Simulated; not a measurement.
# 1T-GeCl2 monolayer in a perpendicular field

Wanted: the out-of-plane response of the 1T-GeCl2 monolayer. A positive field points along +c.

Main program and level: unnamed code; plane-wave DFT, PBE-D3(BJ), built-in PAW (set soft_1); PAW set soft_1.

## Step 1: Starting point

The cell holds 3 atoms: 2 Cl and 1 Ge. Its edges and angles: a = 3.039 Å, b = 3.039 Å, c = 36.188 Å, α = 90.0°, β = 90.0°, γ = 120.0°. Vacuum lies along c.

Structure file:

```cif
data_structure
_symmetry_space_group_name_H-M 'P 1'
_symmetry_Int_Tables_number 1
_cell_length_a 3.0385
_cell_length_b 3.0385
_cell_length_c 36.1883
_cell_angle_alpha 90.000
_cell_angle_beta 90.000
_cell_angle_gamma 120.000
_cell_volume 289.35
loop_
_atom_site_label
_atom_site_type_symbol
_atom_site_fract_x
_atom_site_fract_y
_atom_site_fract_z
_atom_site_occupancy
Cl1 Cl 0.66667 0.33333 0.46424 1
Ge2 Ge 0.00000 0.00000 0.50000 1
Cl3 Cl 0.33333 0.66667 0.53576 1
```

## Step 2: Relaxing the slab

The starting cell is a guess, so the in-plane lattice and the atoms are relaxed first, with the slab cut off from its images along the normal.

Input file input.yaml:

```yaml
crystal:
  lattice:
    - [3.03854, 0.0, 0.0]
    - [-1.51927, 2.6314528304, 0.0]
    - [0.0, 0.0, 36.1883005165]
  atoms:
    - { symbol: Cl, position: [0.6666666667, 0.3333333333, 0.4642384351] }
    - { symbol: Ge, position: [0.0, 0.0, 0.5] }
    - { symbol: Cl, position: [0.3333333333, 0.6666666667, 0.5357615649] }
  periodic: [true, true, false]
kpoints:
  mp_grid: { grid: [12, 12, 1] }
hamiltonian:
  xc: pbe
  dispersion: d3bj
  pseudopotentials: { kind: paw, paw: { folder: soft_1 } }
scf:
  occupations: { method: fermi_dirac, width: 0.05 }
  convergence: { dr2_threshold: 1.0e-09 }
relax:
  f_tol: 0.004
  max_steps: 90
  cell: {}
output:
  write_potential: true
  write_density: true
  volumetric_format: npy
```

On the command line:

```sh
$ dft run input.yaml --threads 2 --pin off --max-ram 3072MiB --backend cpu --events-out ev --progress --plain --runs-dir out
```

Numbers of over 12 decimals in the logs are rounded to 6 here.

Output:

```text
Warning: relax.cell: scf.convergence.dr2_threshold = 1e-9 eV is looser than the 1.89315882617e-10 eV advised for a relaxation that steers and ends on the stress (1e-10 eV for each atom of the cell: 3, times the square of relax.cell.stress_2d_tol = 0.05 N/m over 12.6 Å (the atoms' height at the walk's start and 5 Å past either face), 3.972e-2 GPa, over a crystal's default 0.05). What an SCF threshold leaves in a stress goes as its square root, and in the free energy as the threshold itself, and one threshold admits the most on a small cell: [figures from the program's tests cut] Set scf.convergence.dr2_threshold to 1.89315882617e-10 eV or tighter. [rest of the remark cut]
Engine: dft, aarch64-unknown-linux-gnu
Pseudopotentials: kind: paw
Pseudopotential: Cl, paw, valence charge 7, recommended cutoff 420 eV (normal), soft_1/Cl.paw
Pseudopotential: Ge, paw, valence charge 14, recommended cutoff 420 eV (normal), soft_1/Ge.paw
Functional definition: PBE
  parameter kappa = 0.804
  parameter beta = 0.066725
  exchange = pbe_x(kappa = kappa, mu = beta*pi^2/3)
  correlation = pbe_c(beta = beta)
Crystal: 3 atoms, lattice volume = 289.353 Å³
Basis set: ecut = 420 eV, 5593 PW (Γ), exchange–correlation on 48×48×486 points (8 copies of the dense FFT grid, shifted against one another)
Bands: 18, of which v1, the nominal top of the filled ones, is band 14 counted from 1 (13 counted from 0)
Symmetry: 12 space group operations
Space group: P-3m1 (ITA 164), of the structure as read, at distance tolerance 6.6e-5 Å
k-points: 19 of 144
Non-local potential: Cl, projectors of the file, l = 0: 2, l = 1: 2, l = 2: 1
Non-local potential: Ge, projectors of the file, l = 0: 2, l = 1: 2, l = 2: 3, l = 3: 1
PAW form: soft (Blöchl's): semilocal exchange-correlation on the pseudo side does not see the compensation charge
PAW one-centre angular grid: Cl, 110 points (default); XC on 64 Gauss nodes
PAW one-centre angular grid: Ge, 590 points (default); XC on 64 Gauss nodes
Initial density: superposition of atomic densities (neutral atoms: chi_scale 0, normalization atom)
Initial wavefunctions: pseudopotential atomic-orbital guess
Functional: x = pbe(κ = 0.804, μ = 0.219515), c = pbe(β = 0.066725)
iter 1 solved again at ethr=2.34e-3 eV; its pass at ethr=3.10e-3 eV (dr2=6.54e-1 eV) is discarded
SCF iter   1: F=—  HF=-6450.656209 eV  |F-HF|=—  |Δ(HF+E_count)|=         —  Δρ=1.37e-2  dr2=6.60e-1  ethr=2.34e-3  ⟨swp⟩=1.0  Hψ=4545  notcnv=0
preconditioner: auto → Resta (q_TF=auto, 1.849 Å⁻¹)  ε∞=1.4  [insulator: Δε(μ)=0.832 eV  Ē_g=19.390 eV  σ=0.050 eV  W_gap=1.00  n_scr=20 (ndim 8)  ℏωp=11.6 eV  f_vac=0.820  D(μ)=0.00/eV (n_scr^D=0)  ε∞_Penn≈1.4  vacuum switching on, ρ_ref=2.7e-2 e/Å³]
SCF iter   2: F=—  HF=-6450.487415 eV  |F-HF|=—  |Δ(HF+E_count)|=   1.69e-1  Δρ=5.57e-3  dr2=8.05e-2  ethr=2.34e-3  ⟨swp⟩=5.2  Hψ=973  notcnv=0  defer=1
SCF iter   3: F=—  HF=-6450.485151 eV  |F-HF|=—  |Δ(HF+E_count)|=   2.26e-3  Δρ=2.70e-3  dr2=1.78e-2  ethr=2.88e-4  ⟨swp⟩=4.5  Hψ=861  notcnv=0
SCF iter   4: F=—  HF=-6450.486837 eV  |F-HF|=—  |Δ(HF+E_count)|=   1.69e-3  Δρ=7.85e-4  dr2=1.68e-3  ethr=6.37e-5  ⟨swp⟩=3.3  Hψ=686  notcnv=0
SCF iter   5: F=—  HF=-6450.487240 eV  |F-HF|=—  |Δ(HF+E_count)|=   4.03e-4  Δρ=1.16e-4  dr2=1.89e-5  ethr=6.01e-6  ⟨swp⟩=3.4  Hψ=792  notcnv=0
SCF iter   6: F=—  HF=-6450.487236 eV  |F-HF|=—  |Δ(HF+E_count)|=   4.63e-6  Δρ=5.24e-5  dr2=3.18e-6  ethr=6.75e-8  ⟨swp⟩=3.2  Hψ=822  notcnv=0
SCF iter   7: F=—  HF=-6450.487235 eV  |F-HF|=—  |Δ(HF+E_count)|=   6.15e-8  Δρ=5.31e-6  dr2=5.63e-8  ethr=1.14e-8  ⟨swp⟩=2.8  Hψ=689  notcnv=0
SCF iter   8: F=—  HF=-6450.487324 eV  |F-HF|=—  |Δ(HF+E_count)|=   8.87e-5  Δρ=1.63e-6  dr2=3.23e-9  ethr=2.01e-10  ⟨swp⟩=3.9  Hψ=923  notcnv=0
SCF iter   9: F=-6450.487324 eV  HF=-6450.487324 eV  |F-HF|=2.74e-10  |Δ(HF+E_count)|=   8.05e-9  Δρ=2.72e-7  dr2=1.43e-10  ethr=3.57e-12  ⟨swp⟩=14.3  Hψ=3114  notcnv=0
SCF 1 converged in 9 iterations: F = -6450.487324 eV  dr2 = 1.43e-10
  greatest PAW one-centre occupation: 0.999 electrons in one spin orbital (limit 2), on the Ge atom at site 1 (counted from 0), in its partial waves of l = 2
relax step   1: F+E_penalty+E_count = -6450.48732423 eV  Δ(F+E_penalty+E_count) = +0.000e0 eV  max|allowed force component| = 7.352e0 eV/Å  Δτ_max = 0.0000 Å  P = +50.101 N/m  Ω = 289.353 Å³  fix = [c, alpha, beta]  reactions: c +0.000 N/m  (9 SCF iters, accepted)
Crystal: 3 atoms, lattice volume = 314.004 Å³
Basis set: ecut = 420 eV, 6061 PW (Γ), exchange–correlation on 48×48×486 points (8 copies of the dense FFT grid, shifted against one another)
Initial density: handed on by an earlier stage of this run
Initial wavefunctions: those handed on with the density
iter 1 solved again at ethr=1.06e-3 eV; its pass at ethr=3.10e-3 eV (dr2=2.96e-1 eV) is discarded
SCF iter   1: F=—  HF=-6454.253788 eV  |F-HF|=—  |Δ(HF+E_count)|=         —  Δρ=5.90e-3  dr2=2.98e-1  ethr=1.06e-3  ⟨swp⟩=1.5  Hψ=2968  notcnv=0
preconditioner: auto → Resta (q_TF=auto, 1.824 Å⁻¹)  ε∞=1.4  [insulator: Δε(μ)=2.135 eV  Ē_g=18.159 eV  σ=0.050 eV  W_gap=1.00  n_scr=20 (ndim 8)  ℏωp=11.1 eV  f_vac=0.811  D(μ)=0.00/eV (n_scr^D=0)  ε∞_Penn≈1.4  vacuum switching on, ρ_ref=2.4e-2 e/Å³]
SCF iter   2: F=—  HF=-6454.216392 eV  |F-HF|=—  |Δ(HF+E_count)|=   3.74e-2  Δρ=3.00e-3  dr2=8.02e-2  ethr=1.06e-3  ⟨swp⟩=5.2  Hψ=1012  notcnv=0
SCF iter   3: F=—  HF=-6454.198981 eV  |F-HF|=—  |Δ(HF+E_count)|=   1.74e-2  Δρ=1.54e-3  dr2=3.59e-3  ethr=2.86e-4  ⟨swp⟩=4.2  Hψ=804  notcnv=0
SCF iter   4: F=—  HF=-6454.202398 eV  |F-HF|=—  |Δ(HF+E_count)|=   3.42e-3  Δρ=3.27e-4  dr2=3.25e-4  ethr=1.28e-5  ⟨swp⟩=3.4  Hψ=855  notcnv=0
SCF iter   5: F=—  HF=-6454.202198 eV  |F-HF|=—  |Δ(HF+E_count)|=   1.99e-4  Δρ=1.23e-4  dr2=4.64e-5  ethr=1.16e-6  ⟨swp⟩=2.6  Hψ=660  notcnv=0
SCF iter   6: F=—  HF=-6454.202158 eV  |F-HF|=—  |Δ(HF+E_count)|=   4.02e-5  Δρ=5.33e-5  dr2=1.24e-5  ethr=1.66e-7  ⟨swp⟩=3.1  Hψ=761  notcnv=0
SCF iter   7: F=—  HF=-6454.202155 eV  |F-HF|=—  |Δ(HF+E_count)|=   2.95e-6  Δρ=1.91e-5  dr2=1.49e-6  ethr=4.43e-8  ⟨swp⟩=3.6  Hψ=645  notcnv=0
SCF iter   8: F=—  HF=-6454.202239 eV  |F-HF|=—  |Δ(HF+E_count)|=   8.38e-5  Δρ=2.95e-6  dr2=2.09e-8  ethr=5.32e-9  ⟨swp⟩=3.4  Hψ=727  notcnv=0
SCF iter   9: F=-6454.202239 eV  HF=-6454.202239 eV  |F-HF|=2.47e-10  |Δ(HF+E_count)|=   1.39e-9  Δρ=3.37e-7  dr2=2.14e-10  ethr=3.57e-12  ⟨swp⟩=11.5  Hψ=3305  notcnv=0
SCF 2 converged in 9 iterations: F = -6454.202239 eV  dr2 = 2.14e-10
[...]
relax step   7: F+E_penalty+E_count = -6456.64794407 eV  Δ(F+E_penalty+E_count) = -8.754e-4 eV  max|allowed force component| = 1.810e-2 eV/Å  Δτ_max = 0.0124 Å  P = -0.048 N/m  Ω = 446.537 Å³  energy of the carried Pulay correction = -9.044e-3 eV  fix = [c, alpha, beta]  reactions: c -0.000 N/m  (6 SCF iters, accepted)
relax step   8: F+E_penalty+E_count = -6456.64801404 eV  Δ(F+E_penalty+E_count) = -6.997e-5 eV  max|allowed force component| = 7.881e-4 eV/Å  Δτ_max = 0.0035 Å  P = +0.005 N/m  Ω = 446.426 Å³  energy of the carried Pulay correction = -9.039e-3 eV  fix = [c, alpha, beta]  reactions: c +0.000 N/m  (6 SCF iters, accepted)
relax step   9: F+E_penalty+E_count = -6456.71165860 eV  Δ(F+E_penalty+E_count) = -6.364e-2 eV  max|allowed force component| = 9.868e-3 eV/Å  Δτ_max = 0.0000 Å  P = +0.953 N/m  Ω = 446.426 Å³  fix = [c, alpha, beta]  reactions: c +0.000 N/m  stress off target by 9.53e-1 N/m on what of the cell is left free  SCF on the basis re-selected at this cell (its energy is not comparable with the rows above)  (8 SCF iters)
relax step  10: F+E_penalty+E_count = -6456.72816660 eV  Δ(F+E_penalty+E_count) = -1.651e-2 eV  max|allowed force component| = 3.572e-3 eV/Å  Δτ_max = 0.0295 Å  P = +0.449 N/m  Ω = 460.009 Å³  energy of the carried Pulay correction = -1.653e-4 eV  fix = [c, alpha, beta]  reactions: c +0.000 N/m  (7 SCF iters, accepted)
relax step  11: F+E_penalty+E_count = -6456.73331261 eV  Δ(F+E_penalty+E_count) = -5.146e-3 eV  max|allowed force component| = 4.399e-3 eV/Å  Δτ_max = 0.0226 Å  P = +0.048 N/m  Ω = 472.359 Å³  energy of the carried Pulay correction = -3.439e-4 eV  fix = [c, alpha, beta]  reactions: c +0.000 N/m  (7 SCF iters, accepted)
relax step  12: F+E_penalty+E_count = -6456.73338656 eV  Δ(F+E_penalty+E_count) = -7.395e-5 eV  max|allowed force component| = 9.552e-5 eV/Å  Δτ_max = 0.0038 Å  P = +0.012 N/m  Ω = 473.961 Å³  energy of the carried Pulay correction = -3.692e-4 eV  fix = [c, alpha, beta]  reactions: c +0.000 N/m  (6 SCF iters, accepted)
iter 1 solved again at ethr=4.77e-6 eV; its pass at ethr=3.10e-3 eV (dr2=1.33e-3 eV) is discarded
SCF iter   1: F=—  HF=-6456.733020 eV  |F-HF|=—  |Δ(HF+E_count)|=         —  Δρ=4.28e-5  dr2=2.55e-7  ethr=4.77e-6  ⟨swp⟩=3.9  Hψ=3888  notcnv=0
eigensolver tolerance schedule: the retry pair's looser diagonalisation over-reported the residual by 5238.66 of it (diagonalisation noise at an unbounded share of the residual, at the tolerance the schedule requests for it); recorded, not acted on — ethr = c·dr2/N_el stays at c = 1.0e-1
preconditioner: auto → Resta (q_TF=auto, 1.703 Å⁻¹)  ε∞=1.5  [insulator: Δε(μ)=2.712 eV  Ē_g=10.401 eV  σ=0.050 eV  W_gap=1.00  n_scr=18 (ndim 8)  ℏωp=7.2 eV  f_vac=0.817  D(μ)=0.00/eV (n_scr^D=0)  ε∞_Penn≈1.5  vacuum switching on, ρ_ref=7.8e-3 e/Å³]
SCF iter   2: F=—  HF=-6456.733499 eV  |F-HF|=—  |Δ(HF+E_count)|=   4.79e-4  Δρ=2.24e-5  dr2=2.69e-7  ethr=9.10e-10  ⟨swp⟩=5.3  Hψ=1224  notcnv=0
SCF iter   3: F=—  HF=-6456.733634 eV  |F-HF|=—  |Δ(HF+E_count)|=   1.35e-4  Δρ=1.19e-5  dr2=3.70e-8  ethr=9.10e-10  ⟨swp⟩=2.0  Hψ=608  notcnv=0
SCF iter   4: F=—  HF=-6456.733697 eV  |F-HF|=—  |Δ(HF+E_count)|=   6.31e-5  Δρ=5.03e-6  dr2=5.92e-9  ethr=1.32e-10  ⟨swp⟩=3.5  Hψ=738  notcnv=0
SCF iter   5: F=—  HF=-6456.733720 eV  |F-HF|=—  |Δ(HF+E_count)|=   2.33e-5  Δρ=1.13e-6  dr2=6.01e-10  ethr=3.57e-12  ⟨swp⟩=14.9  Hψ=3185  notcnv=0
SCF iter   6: F=-6456.733723 eV  HF=-6456.733723 eV  |F-HF|=1.88e-7  |Δ(HF+E_count)|=   2.85e-6  Δρ=1.61e-7  dr2=1.17e-11  ethr=2.14e-12  ⟨swp⟩=13.8  Hψ=2403  notcnv=0
WARN: dispersion: an atom stands within reach of a switch of its C6 between two reference coordination numbers of its element: through that C6 alone, e_disp changes by 0.025 eV or more while the distances to its neighbours run over a stretch of 0.05 Å that contains this geometry (sites counted from 0 in the run's list of atoms or, in a supercell that it derives, in that cell's: here a list of 3) — site 1 (Ge): coordination number 3.782 (about 3.33 to 4.23 with every neighbour 0.05 Å farther or nearer), switch near 3.408 between the references 3.897 (weight 0.95) and 2.919 (weight 0.05), e_disp changing by some 0.03 eV. [rest of the remark cut]
SCF 13 converged in 6 iterations: F = -6456.733723 eV  dr2 = 1.17e-11
relax step  13: F+E_penalty+E_count = -6456.73372326 eV  Δ(F+E_penalty+E_count) = -3.367e-4 eV  max|allowed force component| = 9.050e-5 eV/Å  Δτ_max = 0.0000 Å  P = +0.010 N/m  Ω = 473.961 Å³  fix = [c, alpha, beta]  reactions: c +0.000 N/m  stress off target by 1.00e-2 N/m on what of the cell is left free  SCF on the basis re-selected at this cell (its energy is not comparable with the rows above)  (6 SCF iters)
basis re-selected at this cell: Δ(F+E_penalty+E_count) = -3.367e-4 eV, ΔP = -0.002 N/m vs the last step (what re-selecting the basis moved, of the pressure what is left beyond the Pulay correction that the steps carried, after the strain that the cell walked since its last selection, with what the two solves' SCF thresholds leave and, on support functions, any second-order correction that the steps lacked; it is no m [...]
WARN: The input density's exchange-correlation potential varies sharply where the density is thin. Do not read a vacuum level from v_tot or v_xc, or from such a field of the output density. On a cell that repeats whose density bears no net charge and no dipole along the vacuum's axis use v_es (v_loc + v_h of the components); under efield.dipole_correction with no amplitude use v_es + v_field, which holds any external [...]
SCF converged after 6 iterations
Free energy (F): -6456.733723 eV
Harris-Foulkes:  -6456.733723 eV  (|F-HF|=1.88e-7)
Internal energy: -6456.733723 eV  (E = F + TS)
E sigma→0 (E₀):  -6456.733723 eV
Fermi energy:    -5.590613 eV
--- Per-component energies (eV) ---
  E_band       = -529.107140
  E_kinetic    = 393.901050
  E_local      = -44509.588145  (includes V_loc(G=0)·N_el)
  E_nonlocal   = 271.868506
  E_hartree    = 21944.998120
  E_xc         = -286.548567
  E_vxc        = -297.304310  (∫ρ·V_xc dr)
  E_paw        = -3320.707734  (= ΣΔE_a)
  E_vpaw       = -277.981127  (= ΣTr[D̂ρ^β])
  E_aug_tail   = 0.000241  (compensation charges beyond the density's cutoff)
  E_ewald      = 19049.782951
  E_disp       = -0.440147  (pairwise vdW)
  E_smearing   = -0.000000  (= −TS)
  E_closure    = 0.000000  (closes the sum)
  Σ components = -6456.733723   (vs F -6456.733723, Δ=0.00e0)
--- Forces (eV/Å), atoms counted from 1 ---
  atom   1  Cl    -0.00000000    -0.00000000     0.00009050
  atom   2  Ge    -0.00000000     0.00000000     0.00000000
  atom   3  Cl    -0.00000000     0.00000000    -0.00009050
  max |Σ_I F_I| component: 2.78e-17 eV/Å
--- 2D stress c σ (N/m, compression-positive) ---
        0.010032       0.000000      -0.000000
        0.000000       0.010032       0.000000
       -0.000000       0.000000       0.000000
  P = ½ c Tr σ = 0.0100 N/m
--- Band table (eV; the first three rows and the last of 19) ---
  k-point 0: bands = [... 10 lower, -8.7726, -8.6859, -8.6859, -7.5796, -4.3094, -2.9001, -2.9001, -0.4665]
  k-point 1: bands = [... 10 lower, -8.7928, -8.7624, -8.6121, -7.3909, -4.0905, -2.9762, -2.8298, -0.3379]
  k-point 2: bands = [... 10 lower, -9.1037, -8.7456, -8.5813, -7.1600, -3.6958, -2.9483, -2.6546, -0.1104]
  k-point 18: bands = [... 10 lower, -10.1590, -8.7990, -8.7990, -7.0213, -2.4144, -2.4144, -1.9158, 1.7838]
--- Relaxed structure (11 steps of the walk, 11 accepted, 2 SCFs on fresh bases) ---
  F+E_penalty+E_count = -6456.73372326 eV   max|allowed force component| = 9.050e-5 eV/Å   (the final SCF, on the basis selected at the relaxed cell)
  cell:  # Å, volume = 473.9611 Å³
    - [3.888856, 0.0, 0]
    - [-1.944428, 3.367849, 0]
    - [0, 0, 36.1883005165]
  atoms:
    - { symbol: Cl, position: [0.666667, 0.333333, 0.458702] }
    - { symbol: Ge, position: [0, 0, 0.5] }
    - { symbol: Cl, position: [0.333333, 0.666667, 0.541298] }
```

Run time: 65 s. Hardware: 2 threads of Arm Neoverse V1, shared host; peak memory 0.66 GiB.

The steps of the relaxation:

```csv
step,energy less that of the first step (eV),largest force component (eV/Å),volume (Å³)
1,0.0000,7.3524,289.35
2,-3.7149,3.7506,314.00
3,-5.4322,0.8869,344.01
4,-5.8646,0.2598,375.55
5,-6.0817,0.0117,408.38
6,-6.1597,0.0390,442.58
7,-6.1606,0.0181,446.54
8,-6.1607,0.0008,446.43
9*,-6.2243,0.0099,446.43
10,-6.2408,0.0036,460.01
11,-6.2460,0.0044,472.36
12,-6.2461,0.0001,473.96
13*,-6.2464,0.0001,473.96
```

Relaxation steps marked * repeat the geometry before them on a plane-wave basis chosen anew for their cell, so energy and pressure can jump there.

Forces are held to the 12 operations that the run works with; a distortion that breaks them can't arise in this run.

```csv
cell as run,before,after,change
a (Å),3.039,3.889,+28.0 %
b (Å),3.039,3.889,+28.0 %
```

The atoms that moved most (Å, along periodic axes as changes of fractional coordinates times the final cell, across vacuum about the mean position):

```
atom     dx     dy      dz  length
 Cl3  0.000  0.000   0.200   0.200
 Cl1  0.000  0.000  -0.200   0.200
```

The relaxed structure:

```xyz
3
Lattice="3.8889 0.0000 0.0000 -1.9444 3.3678 0.0000 0.0000 0.0000 36.1883" Properties=species:S:1:pos:R:3
Cl    1.9444    1.1226   16.5997
Ge    0.0000    0.0000   18.0942
Cl    0.0000    2.2452   19.5886
```

This step gave:

```
gap on the k-mesh : 2.712 eV
```

The lattice constant a goes from 3.039 to 3.889 Å.

[end of part 1 of 2]

[Logs are printed without paths, hosts, clocks, repeated set-up lines and the standing remarks that a program may print on its own settings, such as how far it seeks lower states.]

[Hosts, paths, dates, database ids (printed as entryN), source tags and the programs' standing remarks are cut or masked in the printed files.]

[Maps of the electrostatic potential energy from the program leave out the sawtooth potential of an applied field or a dipole correction, so their vacuum need not be flat; planar profiles and work functions include it.]
